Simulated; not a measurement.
# Thickness series of a HfB2/Be2C/NbC junction, part 6 of 6

Wanted: T(E), the conductance and its decay constant for HfB2/Be2C/NbC. The lower electrode is HfB2 AlB2(0001), the upper one NbC rock salt(111); the barrier is Be2C fluorite(111) (whole trilayers). In the first transport cell, after relaxation, the nearest pair of electrode and barrier is Hf–Be at 2.64 Å, at a slant, at the lower face and Nb–Be at 2.68 Å, at a slant, at the upper one. All share a net of side 3.106 Å, which strains the lower electrode by -1.4 %, the upper one by -2.4 % and the barrier by +1.4 %, against typed lattice constants near PBE's. The first steps treat the bulk electrodes alone.

PBE DFT, plane waves, PAW files (the session's first sound run).

So far, transmission at the Fermi level (a spin, zone mean): step 5 (transmission over a wide range of energy) 0.00873; step 7 (conductance on a fine mesh, 46 atoms) 0.0110; step 8 (conductance, atomic planes in the barrier 12, gap between the electrodes 12.57 Å) 0.00622; step 9 (conductance, atomic planes in the barrier 15, gap between the electrodes 15.1 Å) 0.00224; step 10 (conductance on a fine mesh, atomic planes in the barrier 18, gap between the …) 7.0e-4.

## (13) A check of the settings, 46 atoms

This step: PBE DFT, plane waves, PAW files; ballistic transmission by layer matching between semi-infinite leads; changed: output.transmission.kmesh = [3, 3], output.transmission.kmesh = [3, 3].

System of this step: HfB2/Be2C/NbC. The cell holds 46 atoms: 8 Hf, 14 B, 6 Be, 10 C and 8 Nb. Its edges and angles: a = 3.106 Å, b = 3.106 Å, c = 66.814 Å, α = 90.0°, β = 90.0°, γ = 120.0°. Regions: left electrode, 22 atoms (8 Hf and 14 B); barrier, 9 atoms (6 Be and 3 C); right electrode, 15 atoms (8 Nb and 7 C). Vacuum lies along c.

It is meant to test whether the mesh across the current is converged. Where the input is shown as a difference, that is against the step before, not the twin.

Contents of input.yaml:

```yaml
crystal:
  lattice:
    - [3.106, 0.0, 0.0]
    - [-1.553, 2.6898749042, 0.0]
    - [0.0, 0.0, 66.8143480946]
  atoms:
    - { symbol: Hf, position: [0.0, 0.0, 0.1047679159] }
    - { symbol: B, position: [0.33333333, 0.66666667, 0.1310436604] }
    - { symbol: B, position: [0.66666667, 0.33333333, 0.1310436604] }
    - { symbol: Hf, position: [0.0, 0.0, 0.1573194049] }
    - { symbol: B, position: [0.33333333, 0.66666667, 0.1835951494] }
    - { symbol: B, position: [0.66666667, 0.33333333, 0.1835951494] }
    - { symbol: Hf, position: [0.0, 0.0, 0.2098708939] }
    - { symbol: B, position: [0.33333333, 0.66666667, 0.2361466384] }
    - { symbol: B, position: [0.66666667, 0.33333333, 0.2361466384] }
    - { symbol: Hf, position: [0.0, 0.0, 0.2624223829] }
    - { symbol: B, position: [0.33333333, 0.66666667, 0.2886981274] }
    - { symbol: B, position: [0.66666667, 0.33333333, 0.2886981274] }
    - { symbol: Hf, position: [0.0, 0.0, 0.3149738719] }
    - { symbol: B, position: [0.33333333, 0.66666667, 0.3412496164] }
    - { symbol: B, position: [0.66666667, 0.33333333, 0.3412496164] }
    - { symbol: Hf, position: [0.0, 0.0, 0.3675253609] }
    - { symbol: B, position: [0.33333333, 0.66666667, 0.3938011054] }
    - { symbol: B, position: [0.66666667, 0.33333333, 0.3938011054] }
    - { symbol: Hf, position: [0.0, 0.0, 0.4200768499] }
    - { symbol: B, position: [0.33333333, 0.66666667, 0.4463525944] }
    - { symbol: B, position: [0.66666667, 0.33333333, 0.4463525944] }
    - { symbol: Hf, position: [0.0, 0.0, 0.4724956197] }
    - { symbol: Be, position: [0.33333333, 0.66666667, 0.5014739902] }
    - { symbol: C, position: [0.66666667, 0.33333333, 0.508732922] }
    - { symbol: Be, position: [0.0, 0.0, 0.5183820027] }
    - { symbol: Be, position: [0.66666667, 0.33333333, 0.5375297101] }
    - { symbol: C, position: [0.0, 0.0, 0.5465238567] }
    - { symbol: Be, position: [0.33333333, 0.66666667, 0.555907035] }
    - { symbol: Be, position: [0.0, 0.0, 0.5754441676] }
    - { symbol: C, position: [0.33333333, 0.66666667, 0.5840803668] }
    - { symbol: Be, position: [0.66666667, 0.33333333, 0.5928544379] }
    - { symbol: Nb, position: [0.0, 0.0, 0.622670785] }
    - { symbol: C, position: [0.33333333, 0.66666667, 0.6395419961] }
    - { symbol: Nb, position: [0.66666667, 0.33333333, 0.6592104644] }
    - { symbol: C, position: [0.0, 0.0, 0.6788789327] }
    - { symbol: Nb, position: [0.33333333, 0.66666667, 0.698547401] }
    - { symbol: C, position: [0.66666667, 0.33333333, 0.7182158693] }
    - { symbol: Nb, position: [0.0, 0.0, 0.7378843377] }
    - { symbol: C, position: [0.33333333, 0.66666667, 0.757552806] }
    - { symbol: Nb, position: [0.66666667, 0.33333333, 0.7772212743] }
    - { symbol: C, position: [0.0, 0.0, 0.7968897426] }
    - { symbol: Nb, position: [0.33333333, 0.66666667, 0.8165582109] }
    - { symbol: C, position: [0.66666667, 0.33333333, 0.8362266792] }
    - { symbol: Nb, position: [0.0, 0.0, 0.8558951475] }
    - { symbol: C, position: [0.33333333, 0.66666667, 0.8755636158] }
    - { symbol: Nb, position: [0.66666667, 0.33333333, 0.8952320841] }
kpoints:
  mp_grid: { grid: [12, 12, 1] }
scf:
  occupations: { method: fermi_dirac, width: 0.1 }
  max_iter: 150
hamiltonian:
  xc: pbe
output:
  transmission:
    kmesh: [3, 3]
    e_range: [-2.5, 2.5]
    de: 0.1
    leads: [[9, 12], [38, 40]]
  dos: { projected: true, e_range: [-6, 5], de: 0.05 }
  write_potential: true
  write_density: true
  volumetric_format: npy
```

Launch:

```console
> dft run input.yaml --threads 4 --pin off --max-ram 10240MiB --backend cpu --events-out ev --progress --plain --runs-dir out
```

Numbers of over 12 decimals in the logs are rounded to 6 here.

What it wrote:

```text
[...]
Crystal: 46 atoms, lattice volume = 558.217 Å³
Basis set: ecut = 420 eV, 10855 PW (Γ)
Bands: 249, of which v1, the nominal top of the filled ones, is band 203 counted from 1 (202 counted from 0)
Symmetry: 6 space group operations
[...]
k-points: 19 of 144 (time reversal used)
[...]
SCF iter   1: F=—  HF=-167465.578432 eV  |F-HF|=—  |Δ(HF+E_count)|=         —  Δρ=1.16e-2  dr2=2.55e2  ethr=1.77e-3  ⟨swp⟩=9.8  Hψ=24656  notcnv=0  defer=84
[...]
SCF iter  12: F=-167464.745447 eV  HF=-167464.745447 eV  |F-HF|=6.00e-8  |Δ(HF+E_count)|=   1.66e-8  Δρ=1.32e-6  dr2=7.00e-8  ethr=2.46e-11  ⟨swp⟩=15.7  Hψ=16769  notcnv=0
SCF 1 converged in 12 iterations: F = -167464.745447 eV  dr2 = 7.00e-8
[...]
transmission: 19 of 171 steps passed
transmission: 37 of 171 steps passed
[...]
transmission: 171 of 171 steps passed
[...]
SCF converged after 12 iterations
Free energy (F): -167464.745447 eV
[...]
Internal energy: -167464.360909 eV  (E = F + TS)
E sigma→0 (E₀):  -167464.553178 eV
Entropy (-TS):   -0.384538 eV (-8.360 meV/atom)
Fermi energy:    14.660530 eV
[...]
--- Band table (eV; the first three rows and the last of 19) ---
  k-point 0: bands = [... 199 lower, 14.3857, 14.3857, 14.6108, 14.8323, 14.8862, 14.8862, 15.1363, 15.1363, ... 42 higher]
  k-point 1: bands = [... 199 lower, 14.2417, 14.5509, 14.6000, 14.6148, 14.9660, 15.0049, 15.0975, 15.1104, ... 42 higher]
  k-point 2: bands = [... 199 lower, 14.0276, 14.0863, 14.2175, 14.3413, 14.4818, 14.5110, 14.8416, 14.8682, ... 42 higher]
  k-point 18: bands = [... 199 lower, 14.6490, 14.8381, 14.8381, 15.5052, 15.6137, 15.6839, 15.7227, 15.7373, ... 42 higher]
--- Transmission ---
  basis      : 73 plane waves across, 57 finite elements along
  points     : 3, standing for a mesh of 3 x 3
[...]
channels       : 1.111111e-1 a spin
[...]
slowest decay  : 0.3296 /Å at (0.3333, 0.3333)
[...]
channels       : 1.000000e0 a spin
[...]
slowest decay  : 0.3595 /Å at (0.3333, 0.3333)
  junction   : crystal 0 to crystal 1, 19.47 to 49.17 Å
    transmission   : 6.111192e-5 a spin
[...]
```

Run time: 4.4 min. Hardware: 4 threads of Arm Neoverse V1, shared host; peak memory 4.7 GiB.

Residual by cycle:

cycle, log10 residual and a bar from the least value:
```
        1        2.4 ##############################
        2        1.4 ###########################
        3        0.6 ########################
        4       -1.1 ###################
        5       -2.1 ################
        6       -3.0 #############
        7       -3.9 ##########
        8       -4.2 #########
        9       -4.8 #######
       10       -5.9 ####
       11       -6.6 ##
       12       -7.2
```

The run finished with changed settings (output.transmission.kmesh = [3, 3] and output.transmission.kmesh = [3, 3]); it serves as a test.

The transmission at the Fermi level, both spins, is 1.2e-4 against 0.0175 in the twin: a change of -99 %.

Side by side:

| quantity | this run | sound run | difference |
| --- | --- | --- | --- |
| transmission at the Fermi level (a spin, zone mean) | 6.111e-5 | 0.0087332 | -0.00867 |
| channels of the lower lead | 0.11111 | 0.34028 | -0.229 |
| channels of the upper lead | 1 | 1.25 | -0.25 |

One result that differs is the transmission at the Fermi level (a spin, zone mean), 6.1e-5 against 0.00873.

## (14) A repeat with changed settings, 43 atoms

This step: PBE DFT, plane waves, PAW files; ballistic transmission by layer matching between semi-infinite leads; changed: output.transmission.kpoints = null, output.transmission.kmesh = [1, 1].

System of this step: HfB2/Be2C/NbC. The cell holds 43 atoms: 8 Hf, 14 B, 4 Be, 9 C and 8 Nb. Cell: a = 3.106 Å, b = 3.106 Å, c = 64.281 Å, α = 90.0°, β = 90.0°, γ = 120.0°. Regions: left electrode, 22 atoms (8 Hf and 14 B); barrier, 6 atoms (4 Be and 2 C); right electrode, 15 atoms (8 Nb and 7 C). Vacuum lies along c.

This run repeats an earlier one, its twin (the conductance run, 6 atomic planes between the electrodes), with one setting changed (output.transmission.kmesh; files written aside). The setting was drawn as a possible misstep, on purpose. Where the input is shown as a difference, that is against the step before, not the twin.

Contents of input.yaml:

```yaml
crystal:
  lattice:
    - [3.106, 0.0, 0.0]
    - [-1.553, 2.6898749042, 0.0]
    - [0.0, 0.0, 64.2811183339]
  atoms:
    - { symbol: Hf, position: [0.0, 0.0, 0.1088966742] }
    - { symbol: B, position: [0.33333333, 0.66666667, 0.1362079094] }
    - { symbol: B, position: [0.66666667, 0.33333333, 0.1362079094] }
    - { symbol: Hf, position: [0.0, 0.0, 0.1635191445] }
    - { symbol: B, position: [0.33333333, 0.66666667, 0.1908303797] }
    - { symbol: B, position: [0.66666667, 0.33333333, 0.1908303797] }
    - { symbol: Hf, position: [0.0, 0.0, 0.2181416148] }
    - { symbol: B, position: [0.33333333, 0.66666667, 0.24545285] }
    - { symbol: B, position: [0.66666667, 0.33333333, 0.24545285] }
    - { symbol: Hf, position: [0.0, 0.0, 0.2727640852] }
    - { symbol: B, position: [0.33333333, 0.66666667, 0.3000753203] }
    - { symbol: B, position: [0.66666667, 0.33333333, 0.3000753203] }
    - { symbol: Hf, position: [0.0, 0.0, 0.3273865555] }
    - { symbol: B, position: [0.33333333, 0.66666667, 0.3546977907] }
    - { symbol: B, position: [0.66666667, 0.33333333, 0.3546977907] }
    - { symbol: Hf, position: [0.0, 0.0, 0.3820090258] }
    - { symbol: B, position: [0.33333333, 0.66666667, 0.409320261] }
    - { symbol: B, position: [0.66666667, 0.33333333, 0.409320261] }
    - { symbol: Hf, position: [0.0, 0.0, 0.4366314962] }
    - { symbol: B, position: [0.33333333, 0.66666667, 0.4639427313] }
    - { symbol: B, position: [0.66666667, 0.33333333, 0.4639427313] }
    - { symbol: Hf, position: [0.0, 0.0, 0.491116017] }
    - { symbol: Be, position: [0.33333333, 0.66666667, 0.5212363849] }
    - { symbol: C, position: [0.66666667, 0.33333333, 0.5287813812] }
    - { symbol: Be, position: [0.0, 0.0, 0.5388107187] }
    - { symbol: Be, position: [0.66666667, 0.33333333, 0.5587130108] }
    - { symbol: C, position: [0.0, 0.0, 0.5676895506] }
    - { symbol: Be, position: [0.33333333, 0.66666667, 0.5768093957] }
    - { symbol: Nb, position: [0.66666667, 0.33333333, 0.6078007637] }
    - { symbol: C, position: [0.0, 0.0, 0.6253368459] }
    - { symbol: Nb, position: [0.33333333, 0.66666667, 0.6457804213] }
    - { symbol: C, position: [0.66666667, 0.33333333, 0.6662239966] }
    - { symbol: Nb, position: [0.0, 0.0, 0.686667572] }
    - { symbol: C, position: [0.33333333, 0.66666667, 0.7071111474] }
    - { symbol: Nb, position: [0.66666667, 0.33333333, 0.7275547228] }
    - { symbol: C, position: [0.0, 0.0, 0.7479982982] }
    - { symbol: Nb, position: [0.33333333, 0.66666667, 0.7684418735] }
    - { symbol: C, position: [0.66666667, 0.33333333, 0.7888854489] }
    - { symbol: Nb, position: [0.0, 0.0, 0.8093290243] }
    - { symbol: C, position: [0.33333333, 0.66666667, 0.8297725997] }
    - { symbol: Nb, position: [0.66666667, 0.33333333, 0.850216175] }
    - { symbol: C, position: [0.0, 0.0, 0.8706597504] }
    - { symbol: Nb, position: [0.33333333, 0.66666667, 0.8911033258] }
kpoints:
  mp_grid: { grid: [12, 12, 1] }
scf:
  occupations: { method: fermi_dirac, width: 0.1 }
  max_iter: 150
hamiltonian:
  xc: pbe
output:
  transmission:
    kmesh: [1, 1]
    e_range: [-0.26, 0.27]
    de: 0.0375
    leads: [[9, 12], [35, 37]]
```

What it wrote:

```text
[...]
Crystal: 43 atoms, lattice volume = 537.053 Å³
Basis set: ecut = 420 eV, 10439 PW (Γ)
Bands: 242, of which v1, the nominal top of the filled ones, is band 199 counted from 1 (198 counted from 0)
Symmetry: 6 space group operations
[...]
k-points: 19 of 144 (time reversal used)
[...]
SCF iter   1: F=—  HF=-167028.542376 eV  |F-HF|=—  |Δ(HF+E_count)|=         —  Δρ=1.17e-2  dr2=2.27e2  ethr=1.77e-3  ⟨swp⟩=9.1  Hψ=22931  notcnv=0  defer=70
[...]
SCF iter  12: F=-167027.683299 eV  HF=-167027.683299 eV  |F-HF|=2.19e-8  |Δ(HF+E_count)|=   1.40e-8  Δρ=1.15e-6  dr2=3.39e-8  ethr=2.51e-11  ⟨swp⟩=2.9  Hψ=8528  notcnv=0
SCF 1 converged in 12 iterations: F = -167027.683299 eV  dr2 = 3.39e-8
[...]
transmission: 9 of 47 steps passed
transmission: 17 of 47 steps passed
[...]
transmission: 47 of 47 steps passed
SCF converged after 12 iterations
Free energy (F): -167027.683299 eV
[...]
Internal energy: -167027.303602 eV  (E = F + TS)
E sigma→0 (E₀):  -167027.493451 eV
Entropy (-TS):   -0.379697 eV (-8.830 meV/atom)
Fermi energy:    14.844373 eV
[...]
--- Band table (eV; the first three rows and the last of 19) ---
  k-point 0: bands = [... 195 lower, 14.5689, 14.5689, 14.7943, 15.0006, 15.0702, 15.0702, 15.3198, 15.3198, ... 39 higher]
  k-point 1: bands = [... 195 lower, 14.4254, 14.7234, 14.7825, 14.7959, 15.1337, 15.1897, 15.2813, 15.2925, ... 39 higher]
  k-point 2: bands = [... 195 lower, 14.2149, 14.2772, 14.4007, 14.5155, 14.6645, 14.6954, 14.9803, 15.0513, ... 39 higher]
  k-point 18: bands = [... 195 lower, 14.7945, 15.0222, 15.0222, 15.6633, 15.7993, 15.8312, 15.8676, 15.9642, ... 39 higher]
--- Transmission ---
  basis      : 73 plane waves across, 47 finite elements along
  points     : 1, standing for a mesh of 1 x 1
  unconverged: the k-mesh may be too coarse, since an axis without vacuum has one point: set a kmesh with more there, and mesh_tolerance
[...]
filled         : the energies don't show the level at which it is neutral, so that its conductances can be far off (widen output.transmission.e_range or lay more layers, and without a second SCF fill by fermi_dirac at their temperature on more k-points)
    channels       : 1.000000e0 a spin
[...]
channels       : 3.000000e0 a spin
[...]
junction   : crystal 0 to crystal 1, 19.47 to 46.90 Å
    transmission   : 1.931420e-3 a spin
    conductance    : 1.7827e12 S/m² at 300 K (1.7826e12 on every other energy)
[...]
resistance     : 5.6024e-1 Ω µm² beyond half of each lead's own
```

The job ended after 3 min (4 threads; peak memory 3.8 GiB; 12 min of CPU time).

Residual by cycle:

cycle, log10 residual and a bar from the least value:
```
        1        2.4 ##############################
        2        1.4 ###########################
        3        0.6 #########################
        4       -1.3 ###################
        5       -1.9 #################
        6       -3.3 #############
        7       -3.8 ###########
        8       -4.4 #########
        9       -5.2 #######
       10       -6.3 ####
       11       -6.7 ##
       12       -7.5
```

The run finished. A setting was moved off its sound value on purpose, so it serves as a test and not as the result.

The fault put into the input: one point across the current (output.transmission.kmesh = [1, 1]).

The conductance is 1.8e12 S/m² against 3.7e13 S/m² in the twin: a change of -95 %.

Side by side:

| quantity | this run | sound run | difference |
| --- | --- | --- | --- |
| transmission at the Fermi level (a spin, zone mean) | 0.0019314 | 0.037416 | -0.0355 |
| channels of the lower lead | 1 | 0.34111 | 0.659 |
| channels of the upper lead | 3 | 1.2067 | 1.79 |
| ballistic conductance of the lower lead (S/m²) | 9.274e14 | 3.214e14 | 6.1e14 |
| ballistic conductance of the upper lead (S/m²) | 2.785e15 | 1.105e15 | 1.7e15 |
| junction conductance (S/m²) | 1.783e12 | 3.738e13 | -3.6e13 |
| resistance-area product beyond the leads (Ω um²) | 0.56024 | 0.024745 | 0.535 |

The two runs differ clearly in the resistance-area product beyond the leads: 0.560 Ω um² against 0.0247 Ω um².

## (15) Summary of results

```yaml
1_g_at_7p5_a_gap: 0.0268 Ω um²
1_g_at_17p6_a_gap: 1.90 Ω um²
decay_constant_beta: 0.41 Å⁻¹
```

**Reading.** A fit of ln G against d gives β = 0.41 Å⁻¹, and step by step the slopes are 0.52, 0.37, 0.38 and 0.41 Å⁻¹. They differ by more than a fifth, so the fit is an average; how much of this is a real bend and how much error of the runs wasn't traced. At the Fermi level the layers of the barrier in the wide-window run (9 planes) hold from 0.0045 to 0.61 states an eV and atom. The program's largest error estimate on these conductances is 141 %, from the leads' potential steps, in the run that gave 3.9e12 S/m², so that value may be off by a large factor, and what is derived from it shares the doubt. In 5 of these 5 runs a lead's potential steps by more than 25 meV, which the program flags as too much. No spin-orbit coupling, phonons, disorder or image charges enter; the interfaces are ordered, one cell wide and lattice-matched by strain. Semilocal gaps are too small, which can bring a band edge of the barrier nearer to the Fermi level than it is.

[Logs are printed without paths, hosts, clocks, repeated set-up lines and the standing remarks that a program may print on its own settings, such as how far it seeks lower states.]

[Hosts, paths, dates, database ids (printed as entryN), source tags and the programs' standing remarks are cut or masked in the printed files.]
